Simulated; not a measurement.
# F-CC-F chair bilayer (AA) in a perpendicular field, part 3 of 4

Wanted: the out-of-plane response of the F-CC-F chair bilayer (AA). A positive field points along +c.

Plane-wave DFT, PBE-D4, built-in PAW (the session's first sound run).

So far. Step 7 (Atoms held, field 0.2 V/Å): The dipole is 0.0445 e·Å, and the gap 2.692 eV. Step 8 (Single point, field 0.3 V/Å): The dipole is 0.0667 e·Å, and the gap 2.452 eV.

## (9) Response, atoms held

This step: plane-wave DFT, PBE-D4, built-in PAW; response to a field along the normal, atoms held.

The dipoles give the slope, and the difference of two potentials shows where the field is screened.

This step gave:

| Quantity | Value |
| --- | --- |
| equivalent conductor thickness p/(ε₀AE) | 6.891 Å |
| distance between the outer atoms | 9.158 Å |

Table of dipole of the cell by applied field:

```
applied field (V/Å)  dipole of the cell (e·Å)
             -0.050                   -0.0111
              0.000                    5.1e-7
              0.050                    0.0111
              0.100                    0.0222
              0.200                    0.0445
              0.300                    0.0667
```

Local field over the applied field, running mean. From the potentials at -0.05 and 0.05 V/Å; running mean over 2.5 Å. Table of local field over applied field by z:

z (Å), local field over applied field and a bar from the least value:
```
        5       1.00 ##############################
        6       1.00 ##############################
        7       0.96 #############################
        8       0.73 ####################
        9       0.45 #########
       10       0.23 
       11       0.22 
       12       0.38 ######
       13       0.62 ###############
       14       0.65 ################
       15       0.43 ########
       16       0.22 
       17       0.22 
       18       0.40 #######
       19       0.69 ##################
       20       0.94 ############################
       21       1.00 ##############################
       22       1.00 ##############################
       23       1.00 ##############################
```

The induced electron density oscillates, so the rows of the table below give means over windows of 0.5 Å about each position, cut where the curve ends. Its maxima inside the range that stand out by 2 % of the span (Å: e/Å³ per V/Å): 8.49: 0.00456, 9.19: 0.00129, 10.33: 0.00445, 11.46: 0.00111, 12.16: -2.7e-4, 14.43: 0.00455, 15.13: 0.00137, 16.27: 0.00448, 17.40: 0.00115, 18.11: -1.7e-4. Its minima: 9.05: 1.7e-4, 9.76: -0.00115, 10.89: -0.00448, 12.02: -0.00137, 12.73: -0.00455, 14.99: 2.7e-4, 15.70: -0.00111, 16.83: -0.00445, 17.96: -0.00129, 18.67: -0.00456.

Electrons, planar mean, per unit field. The induced electron density by z; means over each step:

```
z (Å)  induced electron density (e/Å³ per V/Å)
  5.0                                   1.6e-7
  5.5                                   8.3e-7
  6.0                                   4.6e-6
  6.5                                   2.5e-5
  7.0                                   1.3e-4
  7.5                                   5.8e-4
  8.0                                  0.00216
  8.5                                  0.00406
  9.0                                  0.00112
  9.5                                  -1.5e-4
 10.0                                   8.1e-4
 10.5                                  0.00180
 11.0                                 -0.00284
 11.5                                   6.9e-4
 12.0                                  -7.0e-4
 12.5                                 -0.00290
 13.0                                 -0.00320
 13.5                                  -4.0e-4
 14.0                                  0.00229
 14.5                                  0.00384
 15.0                                   9.3e-4
 15.5                                  -4.5e-4
 16.0                                  0.00153
 16.5                                   6.3e-4
 17.0                                 -0.00228
 17.5                                   6.8e-4
 18.0                                  -7.4e-4
 18.5                                 -0.00347
 19.0                                 -0.00298
 19.5                                  -8.9e-4
 20.0                                  -2.1e-4
 20.5                                  -4.2e-5
 21.0                                  -7.9e-6
 21.5                                  -1.4e-6
 22.0                                  -2.5e-7
```

The smaller of the gaps on the path and on the k-mesh, counted as 0 under 0.03 eV; in a wide-gap layer a fall can come from a state in the tilted vacuum. Table of gap by applied field:

```
applied field (V/Å)  gap (eV)
             -0.050      3.02
              0.000      3.09
              0.050      3.02
              0.100      2.92
              0.200      2.69
              0.300      2.45
```

By hand: between -0.05 and 0.05 V/Å the dipole changes by 0.02224 e·Å, a slope of 0.2224 e·Å²/V. A perfect conductor of thickness t has p = ε₀AEt, so t = 180.95 × 0.2224 / 5.840 = 6.89 Å (e/ε₀ = 180.95 V·Å, A in Å²).

The induced dipole is that of a conductor 6.89 Å thick.

## (10) Field on, atoms free, field 0.1 V/Å

This step: plane-wave DFT, PBE-D4, built-in PAW.

Now the atoms may follow the field. A weak field makes forces of meV/Å to tens of meV/Å, so the force tolerance is set well below the usual one.

Contents of input.yaml:

```yaml
crystal:
  lattice:
    - [2.5968363437, 0.0, 0.0]
    - [-1.2984181718, 2.2489262431, 0.0]
    - [0.0, 0.0, 27.15775376]
  atoms:
    - { symbol: F, position: [0.6666666667, 0.3333333333, 0.3313970691] }
    - { symbol: C, position: [0.6666666667, 0.3333333333, 0.3818934505] }
    - { symbol: C, position: [0.3333333333, 0.6666666667, 0.400012697] }
    - { symbol: F, position: [0.3333333333, 0.6666666667, 0.4504995005] }
    - { symbol: F, position: [0.6666666667, 0.3333333333, 0.5495004995] }
    - { symbol: C, position: [0.6666666667, 0.3333333333, 0.599987303] }
    - { symbol: C, position: [0.3333333333, 0.6666666667, 0.6181065495] }
    - { symbol: F, position: [0.3333333333, 0.6666666667, 0.6686029309] }
kpoints:
  mp_grid: { grid: [18, 18, 1] }
hamiltonian:
  xc: pbe
  dispersion: d4
scf:
  occupations: { method: fermi_dirac, width: 0.02585 }
  convergence: { dr2_threshold: 1.0e-10 }
efield:
  axis: 3
  dipole_correction: true
  ramp_position: 0.97
  ramp_width: 0.06
  amplitude: 0.1
relax:
  f_tol: 0.001
  max_steps: 60
output:
  write_potential: true
  write_density: true
  volumetric_format: npy
```

Launch:

```
$ dft run input.yaml --threads 4 --pin off --max-ram 6144MiB --backend cpu --events-out ev --progress --plain --runs-dir out
```

Numbers of over 12 decimals in the logs are rounded to 6 here.

Log:

```text
[...]
Crystal: 8 atoms, lattice volume = 158.604 Å³
Basis set: ecut = 420 eV, 3181 PW (Γ), exchange–correlation on 36×36×384 points (8 copies of the dense FFT grid, shifted against one another)
Bands: 30, of which v1, the nominal top of the filled ones, is band 22 counted from 1 (21 counted from 0)
Symmetry: 6 space group operations
k-points: 37 of 324 (time reversal used)
[...]
SCF iter   1: F=—  HF=-4234.837937 eV  |F-HF|=—  |Δ(HF+E_count)|=         —  Δρ=8.50e-2  dr2=5.19e0  ethr=3.10e-3  p=0.034 e·Å  D=3.85e-2 V/Å  ΔV_dip=-1.04 eV  dr2_dipole=5.22e-4  V_vac-E_F(+/−)=7.63/6.25 eV  ⟨swp⟩=7.3  Hψ=5447  notcnv=0
[...]
SCF iter  12: F=-4233.387205 eV  HF=-4233.387205 eV  |F-HF|=3.73e-11  |Δ(HF+E_count)|=  9.00e-11  Δρ=1.70e-7  dr2=3.36e-11  ethr=1.00e-12  p=0.022 e·Å  D=2.54e-2 V/Å  ΔV_dip=-0.69 eV  dr2_dipole=3.15e-14  V_vac-E_F(+/−)=6.97/5.23 eV  ⟨swp⟩=7.9  Hψ=6094  notcnv=0
SCF 1 converged in 12 iterations: F = -4233.387205 eV  dr2 = 3.36e-11
[...]
relax step   1: F+E_penalty+E_count = -4233.38720509 eV  Δ(F+E_penalty+E_count) = +0.000e0 eV  max|allowed force component| = 3.289e-2 eV/Å  Δτ_max = 0.0000 Å  (12 SCF iters, accepted)
[...]
SCF iter   7: F=-4233.387249 eV  HF=-4233.387249 eV  |F-HF|=4.73e-11  |Δ(HF+E_count)|=  1.03e-10  Δρ=1.19e-7  dr2=1.29e-11  ethr=1.00e-12  p=0.023 e·Å  D=2.61e-2 V/Å  ΔV_dip=-0.71 eV  dr2_dipole=3.52e-13  V_vac-E_F(+/−)=6.96/5.24 eV  ⟨swp⟩=7.0  Hψ=5871  notcnv=0
SCF 2 converged in 7 iterations: F = -4233.387249 eV  dr2 = 1.29e-11
relax step   2: F+E_penalty+E_count = -4233.38724869 eV  Δ(F+E_penalty+E_count) = -4.360e-5 eV  max|allowed force component| = 1.462e-2 eV/Å  Δτ_max = 0.0004 Å  (7 SCF iters, accepted)
SCF iter   1: F=—  HF=-4233.387312 eV  |F-HF|=—  |Δ(HF+E_count)|=         —  Δρ=8.80e-5  dr2=5.77e-6  ethr=1.23e-7  p=0.023 e·Å  D=2.61e-2 V/Å  ΔV_dip=-0.71 eV  dr2_dipole=1.49e-6  V_vac-E_F(+/−)=6.96/5.24 eV  ⟨swp⟩=2.5  Hψ=2699  notcnv=0  defer=112
[...]
SCF iter   6: F=-4233.387259 eV  HF=-4233.387259 eV  |F-HF|=1.59e-10  |Δ(HF+E_count)|=  1.51e-10  Δρ=2.81e-7  dr2=7.16e-11  ethr=1.00e-12  p=0.023 e·Å  D=2.66e-2 V/Å  ΔV_dip=-0.72 eV  dr2_dipole=5.24e-12  V_vac-E_F(+/−)=6.95/5.25 eV  ⟨swp⟩=8.0  Hψ=6486  notcnv=0
SCF 3 converged in 6 iterations: F = -4233.387259 eV  dr2 = 7.16e-11
relax step   3: F+E_penalty+E_count = -4233.38725940 eV  Δ(F+E_penalty+E_count) = -1.071e-5 eV  max|allowed force component| = 7.828e-5 eV/Å  Δτ_max = 0.0003 Å  (6 SCF iters, accepted)
[...]
the band table was solved once a step of the walk had ended and its energy, with any forces and stress, was formed, with the checks that follow a solve (7775 applications of the Hamiltonian). They found nothing against the state; the energy, forces and stress were not computed again (output.eigenvalues in the input reference)
[...]
SCF converged after 6 iterations
Free energy (F): -4233.387259 eV
[...]
Internal energy: -4233.387259 eV  (E = F + TS)
E sigma→0 (E₀):  -4233.387259 eV
Fermi energy:    -0.741145 eV
Dipole field:    D = 0.026613 V/Å  (p = 0.023326 e·Å, saw-weighted, corrected)
Work function:   not extracted (applied field tilts the vacuum); planar V_es + V_field profile in the machine report
[...]
--- Forces (eV/Å), atoms counted from 1 ---
  atom   1  F     -0.00000000     0.00000000    -0.00007601
  atom   2  C      0.00000000    -0.00000000     0.00005965
  atom   3  C      0.00000000     0.00000000    -0.00006229
  atom   4  F      0.00000000    -0.00000000     0.00007775
  atom   5  F     -0.00000000     0.00000000    -0.00006874
  atom   6  C     -0.00000000    -0.00000000     0.00002658
  atom   7  C     -0.00000000     0.00000000    -0.00002776
  atom   8  F      0.00000000    -0.00000000     0.00006659
  max |Σ_I F_I| component: 4.23e-6 eV/Å
--- Band table (eV; the first three rows and the last of 37) ---
  k-point 0: bands = [... 18 lower, -2.4496, -2.4496, -2.2177, -2.2177, 0.7140, 1.0751, 4.6952, 4.9598, ... 4 higher]
  k-point 1: bands = [... 18 lower, -2.6698, -2.5272, -2.4378, -2.2952, 0.8926, 1.2552, 4.7788, 5.0038, ... 4 higher]
  k-point 2: bands = [... 18 lower, -3.2094, -2.9774, -2.7265, -2.4945, 1.3091, 1.6666, 4.9636, 5.1735, ... 4 higher]
  k-point 36: bands = [... 18 lower, -5.9052, -5.8628, -5.4608, -5.2182, 6.4735, 6.5283, 6.7112, 6.7685, ... 4 higher]
--- Relaxed structure (3 steps of the walk, 3 accepted, 0 SCFs on fresh bases) ---
  F+E_penalty+E_count = -4233.38725940 eV   max|allowed force component| = 7.828e-5 eV/Å
  atoms:
    - { symbol: F, position: [0.666667, 0.333333, 0.331373] }
    - { symbol: C, position: [0.666667, 0.333333, 0.381901] }
    - { symbol: C, position: [0.333333, 0.666667, 0.400020] }
    - { symbol: F, position: [0.333333, 0.666667, 0.450476] }
    - { symbol: F, position: [0.666667, 0.333333, 0.549493] }
    - { symbol: C, position: [0.666667, 0.333333, 0.600011] }
    - { symbol: C, position: [0.333333, 0.666667, 0.618130] }
    - { symbol: F, position: [0.333333, 0.666667, 0.668596] }
```

It took 4.6 s on 4 threads of AMD EPYC 9R45, shared host; peak memory 0.58 GiB.

Hardly anything moved in the relaxation; the energy changed by under 0.2 meV an atom.

Numbers from this step:

```yaml
gap_on_the_k_mesh: 2.932 eV
dipole_along_the_normal: 0.02333 e·Å
```

The relaxation took 3 steps and lowered the energy by 5.4e-5 eV; the largest force on the free atoms ends at 7.8e-5 eV/Å.

The dipole is 0.0233 e·Å, and the gap on the mesh 2.932 eV.

## (11) Field on, atoms free, field -0.1 V/Å

The opposite sign, again from the field-free geometry; the difference of the two cancels what relaxes without a field.

input.yaml, as its differences from that of step 10:

```diff
@@ -27,3 +27,3 @@
   ramp_width: 0.06
-  amplitude: 0.1
+  amplitude: -0.1
 relax:
```

Log:

```text
[...]
Crystal: 8 atoms, lattice volume = 158.604 Å³
Basis set: ecut = 420 eV, 3181 PW (Γ), exchange–correlation on 36×36×384 points (8 copies of the dense FFT grid, shifted against one another)
Bands: 30, of which v1, the nominal top of the filled ones, is band 22 counted from 1 (21 counted from 0)
Symmetry: 6 space group operations
k-points: 37 of 324 (time reversal used)
[...]
atoms:
    - { symbol: F, position: [0.666667, 0.333333, 0.331404] }
    - { symbol: C, position: [0.666667, 0.333333, 0.381870] }
    - { symbol: C, position: [0.333333, 0.666667, 0.399989] }
    - { symbol: F, position: [0.333333, 0.666667, 0.450507] }
    - { symbol: F, position: [0.666667, 0.333333, 0.549524] }
    - { symbol: C, position: [0.666667, 0.333333, 0.599980] }
    - { symbol: C, position: [0.333333, 0.666667, 0.618099] }
    - { symbol: F, position: [0.333333, 0.666667, 0.668627] }
[key lines of the parts left out:]
SCF converged after 6 iterations
Free energy (F): -4233.387259 eV
Fermi energy:    -0.741145 eV
Dipole field:    D = -0.026613 V/Å  (p = -0.023326 e·Å, saw-weighted, corrected)
```

Wall time 4.8 s (4 threads); peak memory 0.58 GiB; 18 s of CPU time.

Hardly anything moved in the relaxation; the energy changed by under 0.2 meV an atom.

This step gave:

```yaml
dipole_along_the_normal: -0.02333 e·Å
```

The relaxation took 3 steps and lowered the energy by 5.4e-5 eV; the largest force on the free atoms ends at 7.8e-5 eV/Å.

The dipole is -0.0233 e·Å, and the gap on the mesh 2.932 eV.

## (12) Response, atoms relaxed

This step: plane-wave DFT, PBE-D4, built-in PAW; response to a field along the normal, atoms relaxed.

The same analysis on the two relaxed runs holds the ionic part too; their mesh is coarser, so small differences from the held value can come from that.

This step gave:

```yaml
equivalent_conductor_thickness_p_eps_0ae: 7.228 Å
```

Table of dipole of the cell by applied field:

```
applied field (V/Å)  dipole of the cell (e·Å)
            -0.1000                   -0.0233
             0.1000                    0.0233
```

Local field over the applied field, running mean. From the potentials at -0.1 and 0.1 V/Å; running mean over 2.5 Å. Table of local field over applied field by z:

z (Å), local field over applied field and a bar from the least value:
```
        5       1.00 ##############################
        6       1.00 ##############################
        7       0.95 ############################
        8       0.76 ######################
        9       0.47 ############
       10       0.15 #
       11       0.12 
       12       0.37 ########
       13       0.64 ##################
       14       0.65 ##################
       15       0.44 ###########
       16       0.14 #
       17       0.13 
       18       0.40 ##########
       19       0.72 #####################
       20       0.92 ###########################
       21       1.00 ##############################
       22       1.00 ##############################
       23       1.00 ##############################
```

Electrons, planar mean, per unit field. Induced electron density against z:

z (Å), induced electron density (e/Å³ per V/Å) and a bar from the least value:
```
      5.0     0.0000 ################
      5.5     0.0000 ################
      6.0     0.0000 ################
      6.5     0.0000 ################
      7.0     0.0001 ################
      7.5     0.0006 ################
      8.0     0.0029 ###################
      8.5     0.0122 ############################
      9.0    -0.0003 ###############
      9.5    -0.0090 #######
     10.0    -0.0046 ###########
     10.5     0.0002 ################
     11.0     0.0019 ##################
     11.5     0.0066 ######################
     12.0     0.0109 ###########################
     12.5    -0.0150 
     13.0    -0.0056 ##########
     13.5    -0.0005 ###############
     14.0     0.0033 ###################
     14.5     0.0140 ##############################
     15.0    -0.0061 ##########
     15.5    -0.0080 ########
     16.0    -0.0039 ############
     16.5     0.0001 ################
     17.0     0.0029 ###################
     17.5     0.0072 #######################
     18.0     0.0093 #########################
     18.5    -0.0154 
     19.0    -0.0046 ###########
     19.5    -0.0010 ###############
     20.0    -0.0002 ################
     20.5     0.0000 ################
     21.0     0.0000 ################
     21.5     0.0000 ################
```

The induced dipole is that of a conductor 7.23 Å thick.

## (13) Same geometry, cutoff 420 eV, functional LDA

This step: plane-wave DFT, LDA, built-in PAW.

The geometry is kept and the functional is LDA; other changes against the main runs: SCF threshold 1.0e-10 → 1.0e-09 eV, k-mesh 24×24×1 → 12×12×1 and no dispersion term, which doesn't act on the electrons.

input.yaml, as its differences from that of step 11:

```diff
@@ -15,9 +15,8 @@
 kpoints:
-  mp_grid: { grid: [18, 18, 1] }
+  mp_grid: { grid: [12, 12, 1] }
 hamiltonian:
-  xc: pbe
-  dispersion: d4
+  xc: lda
 scf:
   occupations: { method: fermi_dirac, width: 0.02585 }
-  convergence: { dr2_threshold: 1.0e-10 }
+  convergence: { dr2_threshold: 1.0e-09 }
 efield:
@@ -27,6 +26,3 @@
   ramp_width: 0.06
-  amplitude: -0.1
-relax:
-  f_tol: 0.001
-  max_steps: 60
+  amplitude: 0.1
 output:
```

Log:

```text
[...]
Crystal: 8 atoms, lattice volume = 158.604 Å³
Basis set: ecut = 420 eV, 3181 PW (Γ)
Bands: 30, of which v1, the nominal top of the filled ones, is band 22 counted from 1 (21 counted from 0)
Symmetry: 6 space group operations
k-points: 19 of 144 (time reversal used)
[...]
SCF iter   1: F=—  HF=-4144.385173 eV  |F-HF|=—  |Δ(HF+E_count)|=         —  Δρ=8.06e-2  dr2=4.48e0  ethr=3.10e-3  p=0.034 e·Å  D=3.85e-2 V/Å  ΔV_dip=-1.04 eV  dr2_dipole=5.25e-4  V_vac-E_F(+/−)=7.84/6.46 eV  ⟨swp⟩=7.4  Hψ=2819  notcnv=0
[...]
SCF iter  11: F=-4142.836101 eV  HF=-4142.836101 eV  |F-HF|=8.13e-10  |Δ(HF+E_count)|=  3.34e-10  Δρ=7.36e-7  dr2=9.60e-10  ethr=2.27e-12  p=0.022 e·Å  D=2.54e-2 V/Å  ΔV_dip=-0.69 eV  dr2_dipole=1.17e-11  V_vac-E_F(+/−)=7.40/5.66 eV  ⟨swp⟩=12.7  Hψ=2266  notcnv=0
SCF 1 converged in 11 iterations: F = -4142.836101 eV  dr2 = 9.60e-10
[...]
SCF converged after 11 iterations
Free energy (F): -4142.836101 eV
[...]
Internal energy: -4142.836101 eV  (E = F + TS)
E sigma→0 (E₀):  -4142.836101 eV
Fermi energy:    -1.151251 eV
Dipole field:    D = 0.025444 V/Å  (p = 0.022302 e·Å, saw-weighted, corrected)
Work function:   not extracted (applied field tilts the vacuum); planar V_es + V_field profile in the machine report
[...]
--- Band table (eV; the first three rows and the last of 19) ---
  k-point 0: bands = [... 18 lower, -2.7719, -2.7719, -2.5248, -2.5248, 0.2043, 0.5810, 4.5418, 4.5418, ... 4 higher]
  k-point 1: bands = [... 18 lower, -3.2267, -2.9796, -2.9373, -2.6902, 0.5782, 0.9549, 4.6000, 4.8564, ... 4 higher]
  k-point 2: bands = [... 18 lower, -4.1968, -3.9494, -3.3012, -3.0538, 1.2871, 1.6339, 4.7460, 5.0231, ... 4 higher]
  k-point 18: bands = [... 18 lower, -6.2424, -6.1933, -5.8197, -5.5615, 6.0408, 6.0579, 6.2832, 6.3213, ... 4 higher]
```

The job ended after 1.4 s (4 threads; peak memory 0.52 GiB; 4.9 s of CPU time).

Numbers from this step:

- dipole along the normal: 0.02230 e·Å

The dipole is 0.0223 e·Å.

## (14) Same geometry, cutoff 420 eV, functional LDA (run 2)

The same run in the opposite field.

input.yaml, as its differences from that of step 13:

```diff
@@ -26,3 +26,3 @@
   ramp_width: 0.06
-  amplitude: 0.1
+  amplitude: -0.1
 output:
```

Log:

```text
[...]
Crystal: 8 atoms, lattice volume = 158.604 Å³
Basis set: ecut = 420 eV, 3181 PW (Γ)
Bands: 30, of which v1, the nominal top of the filled ones, is band 22 counted from 1 (21 counted from 0)
Symmetry: 6 space group operations
k-points: 19 of 144 (time reversal used)
[...]
k-point 0: bands = [... 18 lower, -2.7719, -2.7719, -2.5248, -2.5248, 0.2043, 0.5809, 4.5417, 4.5417, ... 4 higher]
  k-point 1: bands = [... 18 lower, -3.2267, -2.9796, -2.9373, -2.6902, 0.5782, 0.9549, 4.6000, 4.8564, ... 4 higher]
  k-point 2: bands = [... 18 lower, -4.1968, -3.9494, -3.3012, -3.0538, 1.2871, 1.6339, 4.7460, 5.0231, ... 4 higher]
  k-point 18: bands = [... 18 lower, -6.2424, -6.1933, -5.8197, -5.5615, 6.0409, 6.0579, 6.2832, 6.3213, ... 4 higher]
[key lines of the parts left out:]
SCF converged after 12 iterations
Free energy (F): -4142.836101 eV
Fermi energy:    -1.151259 eV
Dipole field:    D = -0.025440 V/Å  (p = -0.022298 e·Å, saw-weighted, corrected)
```

The job ended after 1.4 s (4 threads; peak memory 0.5 GiB; 5.2 s of CPU time).

The dipole is -0.0223 e·Å.

## (15) Response at this level

This step: plane-wave DFT, LDA, built-in PAW; response to a field along the normal, atoms held.

The two signs of the field give the slope at this level.

Numbers from this step:

```yaml
equivalent_conductor_thickness_p_eps_0ae: 6.909 Å
```

The induced dipole is that of a conductor 6.91 Å thick.

(Continued in part 4 of 4.)

[Logs are printed without paths, hosts, clocks, repeated set-up lines and the standing remarks that a program may print on its own settings, such as how far it seeks lower states.]

[Hosts, paths, dates, database ids (printed as entryN), source tags and the programs' standing remarks are cut or masked in the printed files.]

[Maps of the electrostatic potential energy from the program leave out the sawtooth potential of an applied field or a dipole correction, so their vacuum need not be flat; planar profiles and work functions include it.]
